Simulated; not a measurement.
# Thickness series of a Hf/SiC/Hf junction, part 3 of 7

Aim: the conductance of Hf/SiC/Hf junctions as the barrier thickens. Both electrodes are Hf hcp(0001); the barrier is SiC zinc blende(111) (whole bilayers). In the first transport cell, after relaxation, the nearest pair of electrode and barrier is Hf–C at 2.18 Å, along the normal, at the lower face and Hf–Si at 2.86 Å, along the normal, at the upper one. All share a net of side 3.2 Å, which strains the lower electrode by +0.0 % and the barrier by +3.3 %, against typed lattice constants near PBE's. The first steps treat the bulk electrodes alone.

PBE DFT, plane waves, PAW files (the session's first sound run).

So far. Step 3 (Relaxing the interfaces): The largest force component on a free atom ends at 0.014 eV/Å. At one or more of this run's solves the program warned of density in the dipole ramp over its bound, where dipole, forces and levels can be off.

### Step 4. T(E) of the junction

This step: PBE DFT, plane waves, PAW files; ballistic transmission by layer matching between semi-infinite leads.

System of this step: Hf/SiC/Hf. The cell holds 28 atoms: 22 Hf, 3 C and 3 Si. Cell: a = 3.200 Å, b = 3.200 Å, c = 75.420 Å, α = 90.0°, β = 90.0°, γ = 120.0°. Regions: left electrode, 11 atoms (11 Hf); barrier, 6 atoms (3 C and 3 Si); right electrode, 11 atoms (11 Hf). Vacuum lies along c.

The relaxed core is set between ideal electrode layers (this cell holds 6 atomic planes between the electrodes; where that differs from the relaxed slab, whole periods were copied in or cut out without a new relaxation), which the solver continues as semi-infinite leads. A wide energy window on a coarse mesh (12×12) shows where the Fermi level lies against the barrier's bands; the projected density of states shows how far the metals' states reach in.

The input, input.yaml:

```yaml
crystal:
  lattice:
    - [3.2, 0.0, 0.0]
    - [-1.6, 2.7712812921, 0.0]
    - [0.0, 0.0, 75.4199529502]
  atoms:
    - { symbol: Hf, position: [0.33333333, 0.66666667, 0.0928136352] }
    - { symbol: Hf, position: [0.0, 0.0, 0.1264823063] }
    - { symbol: Hf, position: [0.33333333, 0.66666667, 0.1601509774] }
    - { symbol: Hf, position: [0.0, 0.0, 0.1938196484] }
    - { symbol: Hf, position: [0.33333333, 0.66666667, 0.2274883195] }
    - { symbol: Hf, position: [0.0, 0.0, 0.2611569906] }
    - { symbol: Hf, position: [0.33333333, 0.66666667, 0.2948256617] }
    - { symbol: Hf, position: [0.0, 0.0, 0.3284943328] }
    - { symbol: Hf, position: [0.33333333, 0.66666667, 0.3621630039] }
    - { symbol: Hf, position: [0.0, 0.0, 0.3958316749] }
    - { symbol: Hf, position: [0.33333333, 0.66666667, 0.4299668233] }
    - { symbol: C, position: [0.33333333, 0.66666667, 0.4588355999] }
    - { symbol: Si, position: [0.66666667, 0.33333333, 0.466356418] }
    - { symbol: C, position: [0.66666667, 0.33333333, 0.491766906] }
    - { symbol: Si, position: [0.0, 0.0, 0.4997777824] }
    - { symbol: C, position: [0.0, 0.0, 0.5250130795] }
    - { symbol: Si, position: [0.33333333, 0.66666667, 0.5333530507] }
    - { symbol: Hf, position: [0.33333333, 0.66666667, 0.5713344964] }
    - { symbol: Hf, position: [0.0, 0.0, 0.6041683251] }
    - { symbol: Hf, position: [0.33333333, 0.66666667, 0.6378369961] }
    - { symbol: Hf, position: [0.0, 0.0, 0.6715056672] }
    - { symbol: Hf, position: [0.33333333, 0.66666667, 0.7051743383] }
    - { symbol: Hf, position: [0.0, 0.0, 0.7388430094] }
    - { symbol: Hf, position: [0.33333333, 0.66666667, 0.7725116805] }
    - { symbol: Hf, position: [0.0, 0.0, 0.8061803516] }
    - { symbol: Hf, position: [0.33333333, 0.66666667, 0.8398490226] }
    - { symbol: Hf, position: [0.0, 0.0, 0.8735176937] }
    - { symbol: Hf, position: [0.33333333, 0.66666667, 0.9071863648] }
kpoints:
  mp_grid: { grid: [12, 12, 1] }
scf:
  occupations: { method: fermi_dirac, width: 0.1 }
  max_iter: 150
hamiltonian:
  xc: pbe
output:
  transmission:
    kmesh: [12, 12]
    e_range: [-3, 3]
    de: 0.1
    leads: [[4, 6], [22, 24]]
  dos: { projected: true, e_range: [-6, 5], de: 0.05 }
  write_potential: true
  write_density: true
  volumetric_format: npy
  elf: true
```

On the command line:

```bash
$ dft run input.yaml --threads 4 --pin off --max-ram 12288MiB --backend cpu --events-out ev --progress --plain --runs-dir out
```

Numbers of over 12 decimals in the logs are rounded to 6 here.

The log of the run:

```text
[...]
Crystal: 28 atoms, lattice volume = 668.832 Å³
Basis set: ecut = 420 eV, 13273 PW (Γ)
Bands: 358, of which v1, the nominal top of the filled ones, is band 298 counted from 1 (297 counted from 0)
Symmetry: 6 space group operations
[...]
k-points: 19 of 144 (time reversal used)
[...]
SCF iter   1: F=—  HF=-348528.504769 eV  |F-HF|=—  |Δ(HF+E_count)|=         —  Δρ=1.29e-2  dr2=1.87e2  ethr=1.77e-3  ⟨swp⟩=5.7  Hψ=23252  notcnv=0  defer=173
[...]
SCF iter  10: F=-348527.580622 eV  HF=-348527.580622 eV  |F-HF|=3.40e-8  |Δ(HF+E_count)|=   3.99e-8  Δρ=1.60e-6  dr2=3.83e-8  ethr=1.68e-11  ⟨swp⟩=14.6  Hψ=31497  notcnv=0
SCF 1 converged in 10 iterations: F = -348527.580622 eV  dr2 = 3.83e-8
[...]
transmission: 137 of 1349 steps passed
transmission: 271 of 1349 steps passed
[...]
transmission: 1349 of 1349 steps passed
WARN: The output density's exchange-correlation potential varies sharply where the density is thin. Do not read a vacuum level from v_tot or v_xc, or from such a field of the output density. On a cell that repeats whose density bears no net charge and no dipole along the vacuum's axis use v_es (v_loc + v_h of the components); under efield.dipole_correction with no amplitude use v_es + v_field, which holds any externa [...]
SCF converged after 10 iterations
Free energy (F): -348527.580622 eV
[...]
Internal energy: -348526.799600 eV  (E = F + TS)
E sigma→0 (E₀):  -348527.190111 eV
Entropy (-TS):   -0.781022 eV (-27.894 meV/atom)
Fermi energy:    14.914789 eV
[...]
--- Band table (eV; the first three rows and the last of 19) ---
  k-point 0: bands = [... 294 lower, 15.9111, 15.9111, 15.9193, 15.9193, 15.9216, 15.9216, 15.9277, 15.9277, ... 56 higher]
  k-point 1: bands = [... 294 lower, 15.6136, 15.6276, 15.6369, 15.6671, 15.6682, 15.7221, 15.7280, 15.7809, ... 56 higher]
  k-point 2: bands = [... 294 lower, 15.0132, 15.1033, 15.1215, 15.2244, 15.2251, 15.3588, 15.4286, 15.4952, ... 56 higher]
  k-point 18: bands = [... 294 lower, 13.8867, 14.5598, 14.7378, 14.7405, 14.7448, 14.7810, 14.7883, 14.7944, ... 56 higher]
--- Transmission ---
  basis      : 85 plane waves across, 71 finite elements along
  points     : 19, standing for a mesh of 12 x 12
  energies   : 61 from -3.000000 to 3.000000 eV about the Fermi level, 0.100000 eV apart; the leads are filled to 0.000000 eV, and channels, transmission and decay are at 0.000000 eV
  crystal 0  : Hf2, at the sites [4, 6], period 5.0786 Å, over 25.39 Å; its Hamiltonian steps by up to 87.2 meV: too much for a lead, lay more layers or, if its atoms are ordered, name the step of that order
    offset         : up to 0.0000 Å between an atom of the period and one for which it stands
    channels       : 7.083333e-1 a spin
    conductance    : none, the energies end too early or step too widely for 300 K: set another output.transmission.e_range or a lower de, or, where they end at an eighth of basis.ecutwfc, a higher one
    slowest decay  : 0.1010 /Å at (0.1667, 0.0833)
[...]
channels       : 7.083333e-1 a spin
[...]
slowest decay  : 0.1009 /Å at (0.1667, 0.0833)
  junction   : crystal 0 to crystal 1, 19.12 to 52.61 Å
    transmission   : 5.288233e-2 a spin
[...]
```

Wall time 9.1 min (4 threads of Arm Neoverse V1, shared host); peak memory 7.4 GiB.

This step gave:

```yaml
free_energy: -348527.5806 eV
fermi_energy: 14.91 eV
level_to_which_the_leads_are_filled: 0 eV from the Fermi level
transmission_at_the_fermi_level_a_spin_zone_mean: 0.05288
channels_of_the_lower_lead: 0.7083
channels_of_the_upper_lead: 0.7083
potential_step_in_the_lower_lead: 87.2 meV
potential_step_in_the_upper_lead: 25.6 meV
```

One spin. Table of transmission, zone mean by energy, zero at the Fermi level:

```csv
energy (eV),"transmission, zone mean"
-3.00,0.356
-2.80,0.394
-2.60,0.329
-2.40,0.130
-2.20,0.0530
-2.00,0.0516
-1.80,0.0693
-1.60,0.0766
-1.30,0.197
-1.10,0.0823
-0.90,0.0914
-0.70,0.0636
-0.50,0.0527
-0.30,0.102
-0.10,0.0659
0.00,0.0529
0.10,0.0903
0.20,0.103
0.30,0.0938
0.50,0.105
0.60,0.176
0.70,0.110
0.90,0.0393
1.10,0.0744
1.20,0.132
1.30,0.0444
1.60,0.00335
1.80,0.00161
2.00,8.9e-4
2.20,6.4e-4
2.40,0.0113
2.60,0.00346
2.80,0.00295
3.00,0.0262
```

One spin. Open channels, zone mean against energy, zero at the Fermi level:

```csv
energy (eV),lower lead,upper lead
-3.00,0.854,0.854
-2.70,0.75,0.75
-2.40,0.708,0.708
-2.10,0.562,0.562
-1.90,0.576,0.576
-1.60,0.576,0.576
-1.30,1.02,1.02
-1.00,1.48,1.48
-0.70,1.17,1.17
-0.40,0.417,0.417
-0.10,0.528,0.528
0.00,0.708,0.708
0.10,0.75,0.75
0.40,1.10,1.10
0.70,1.47,1.47
1.00,1.33,1.37
1.30,0.896,0.896
1.60,1.18,1.18
1.90,1.20,1.20
2.10,1.03,1.03
2.40,0.993,0.993
2.70,1.09,1.09
3.00,1.09,1.09
```

Transmission over k1 and k2. At 0.0000 eV from the Fermi level.

Ten even steps from '_' (0.000) to '@' (0.360):
```
________________..####..
__________________##@@##
**________________**####
______________________..
__________####__________
__________##::##________
____________####________
__..____________________
**####**________________
__##@@##________________
__..####..______________
______**__________**____
```
Columns: k1 (b1) from -0.5 to 0.417; rows upwards: k2 (b2) from -0.5 to 0.417.

Open channels of the lower lead over k1 and k2. At 0.0000 eV from the Fermi level.

Values, 12 rows by 12 columns:
```
0.00 0.00 0.00 0.00 0.00 0.00 0.00 0.00 2.00 2.00 2.00 2.00
2.00 0.00 0.00 0.00 0.00 0.00 0.00 0.00 2.00 2.00 2.00 2.00
2.00 0.00 0.00 0.00 0.00 0.00 0.00 0.00 0.00 2.00 2.00 2.00
2.00 0.00 0.00 0.00 1.00 1.00 1.00 0.00 0.00 0.00 2.00 2.00
0.00 0.00 0.00 0.00 1.00 2.00 2.00 1.00 0.00 0.00 0.00 0.00
0.00 0.00 0.00 0.00 1.00 2.00 2.00 2.00 1.00 0.00 0.00 0.00
0.00 0.00 0.00 0.00 0.00 1.00 2.00 2.00 1.00 0.00 0.00 0.00
2.00 2.00 2.00 0.00 0.00 0.00 1.00 1.00 1.00 0.00 0.00 0.00
2.00 2.00 2.00 2.00 0.00 0.00 0.00 0.00 0.00 0.00 0.00 0.00
2.00 2.00 2.00 2.00 2.00 0.00 0.00 0.00 0.00 0.00 0.00 0.00
0.00 2.00 2.00 2.00 2.00 0.00 0.00 0.00 0.00 0.00 0.00 0.00
0.00 0.00 2.00 2.00 2.00 0.00 0.00 0.00 2.00 2.00 2.00 0.00
```
Columns: k1 (b1) from -0.5 to 0.417; rows upwards: k2 (b2) from -0.5 to 0.417.

Projected DOS an atom over height of the atomic layer and energy from the Fermi level. Layers: Hf Hf Hf Hf Hf Hf Hf Hf Hf Hf Hf C Si C Si C Si Hf Hf Hf Hf Hf Hf Hf Hf Hf Hf Hf; projections on atoms miss part of the total, and the computed bands can run out at the top of the range; a column is the mean of 2 neighbouring layers, the last of those left over.

Values in states/eV, 22 rows by 14 columns, each cell a mean:
```
0.47 0.60 0.53 0.54 0.55 0.28 0.15 0.21 0.36 0.48 0.55 0.54 0.58 0.46
0.43 0.41 0.45 0.41 0.49 0.39 0.22 0.25 0.41 0.45 0.41 0.44 0.41 0.41
0.76 0.52 0.51 0.57 0.48 0.45 0.20 0.22 0.53 0.55 0.61 0.57 0.56 0.80
0.98 0.57 0.59 0.57 0.51 0.47 0.18 0.20 0.54 0.51 0.58 0.59 0.57 1.00
0.93 0.66 0.63 0.63 0.60 0.41 0.07 0.08 0.42 0.57 0.63 0.63 0.66 0.95
1.02 0.66 0.63 0.60 0.63 0.39 0.12 0.16 0.39 0.62 0.62 0.64 0.68 1.03
1.11 1.25 1.21 1.25 1.27 0.43 0.02 0.01 0.53 1.24 1.23 1.20 1.24 1.10
1.27 1.41 1.38 1.40 1.50 0.82 0.10 0.04 0.76 1.51 1.39 1.40 1.41 1.28
1.59 1.50 1.61 1.59 1.54 0.91 0.11 0.06 0.80 1.55 1.61 1.59 1.49 1.58
1.44 1.24 1.25 1.24 1.17 0.73 0.09 0.12 1.25 1.21 1.24 1.26 1.25 1.44
1.28 0.68 0.61 0.61 0.75 0.38 0.06 0.09 0.52 0.70 0.62 0.62 0.68 1.29
1.27 1.45 1.43 1.43 1.49 0.59 0.11 0.16 0.83 1.28 1.42 1.42 1.44 1.26
1.31 1.13 1.16 1.14 0.93 0.57 0.24 0.24 0.88 1.11 1.16 1.17 1.14 1.31
0.55 0.77 0.80 0.82 0.85 1.16 0.42 0.31 0.54 0.77 0.78 0.80 0.76 0.55
0.84 0.91 0.86 0.87 0.89 0.65 0.40 0.42 0.48 0.94 0.89 0.87 0.91 0.84
0.74 0.70 0.73 0.72 0.76 0.73 0.46 0.46 0.48 0.75 0.72 0.72 0.69 0.73
0.62 0.73 0.69 0.71 0.69 0.60 0.54 0.56 0.48 0.74 0.70 0.70 0.73 0.62
0.39 0.47 0.50 0.48 0.45 0.54 0.56 0.57 0.42 0.48 0.49 0.50 0.48 0.39
0.26 0.30 0.31 0.31 0.30 0.41 0.44 0.43 0.31 0.30 0.31 0.31 0.30 0.26
0.19 0.22 0.21 0.21 0.21 0.34 0.42 0.38 0.23 0.22 0.21 0.21 0.22 0.19
0.14 0.15 0.16 0.15 0.15 0.37 0.52 0.43 0.24 0.16 0.16 0.16 0.15 0.15
0.11 0.13 0.13 0.13 0.13 0.24 0.23 0.20 0.14 0.13 0.14 0.14 0.13 0.11
```
Columns: height of the atomic layer (Å) from 8.27 to 67.2 (not evenly spaced); rows upwards: energy from the Fermi level (eV) from -6 to 5.

Electrostatic potential energy in the ca plane at fractional y = 0.667, with atoms of Hf and C and Si within 0.2 Å of it. With pseudopotentials it is smooth inside the atoms' cores, unlike the true potential.

Ten even steps from '0' (-30 eV) to '9' (18 eV), each cell a mean:
```
79999889998656899998899998778999877899999999
79999899998656799998899998778998877899999999
89987678998777899876789998889999888999988899
99863125899989998621258975789999999999852368
99730102799999997301037710179999999998600028
99730112699999997301127710179999999998500027
99852114799999998521158863689999999999741258
89986567998877899865679998889999988999987789
```
Columns run along c (16.0 Å, from fractional 0.34 to 0.55 of the cell; values clipped at the 3rd and 97th percentile), rows up along a (3.2 Å). Atoms in or near the plane, at fractional coordinates: Hf at (0.36, 0.33), Hf at (0.43, 0.33), C at (0.46, 0.33), Si at (0.53, 0.33).

ELF in the ca plane at fractional y = 0.667, with atoms of Hf and C and Si within 0.2 Å of it. It is the smooth field of the valence electrons, not physical close to the nuclei.

Ten even steps from '0' (0.02) to '9' (0.94), each cell a mean:
```
12432223421232124332111234543358997334676421
12442223421232124432211124433358997334676411
12211221221111122122201467863235775224687544
33126763134323331267632787874001332113565468
64258886236777632688864862574000000002322379
74258887236777632688864861574000000002322389
43136874134433431368732777874001221013564478
12212321222111122123201467863125774223687555
```
Columns run along c (16.0 Å, from fractional 0.34 to 0.55 of the cell), rows up along a (3.2 Å). Atoms in or near the plane, at fractional coordinates: Hf at (0.36, 0.33), Hf at (0.43, 0.33), C at (0.46, 0.33), Si at (0.53, 0.33).

Valence density in the ca plane at fractional y = 0.667, with atoms of Hf and C and Si within 0.2 Å of it. It is the smooth field of the valence electrons, not physical close to the nuclei.

Values in e/Å³, 5 rows by 16 columns, each cell a mean:
```
 0  0  0  0  1  0  0  0  0  0  0  1  0  0  0  0
 0  0  1  0  0  0  0  1  0  0  0  0  0  0  0  0
 0  6  8  0  0  0  5  9  1  1  0  0  0  0  0  0
 0 10 12  0  0  0  8 14  1  1  0  0  0  0  0  0
 0  1  2  0  0  0  1  2  0  1  0  0  0  0  0  0
```
Columns run along c (16.0 Å, from fractional 0.34 to 0.55 of the cell), rows up along a (3.2 Å). Atoms in or near the plane, at fractional coordinates: Hf at (0.36, 0.33), Hf at (0.43, 0.33), C at (0.46, 0.33), Si at (0.53, 0.33).

At the Fermi level the transmission is 0.053, as a zone mean for one spin on this coarse mesh. At the Fermi level the layers of this cell's barrier hold from 0.024 to 0.25 states an eV and atom. In the worse lead the potential repeats within 87 meV, which the program flags as too much for a lead, so G carries that doubt.

(Part 3 of 7 ends here.)

[Logs are printed without paths, hosts, clocks, repeated set-up lines and the standing remarks that a program may print on its own settings, such as how far it seeks lower states.]

[Hosts, paths, dates, database ids (printed as entryN), source tags and the programs' standing remarks are cut or masked in the printed files.]
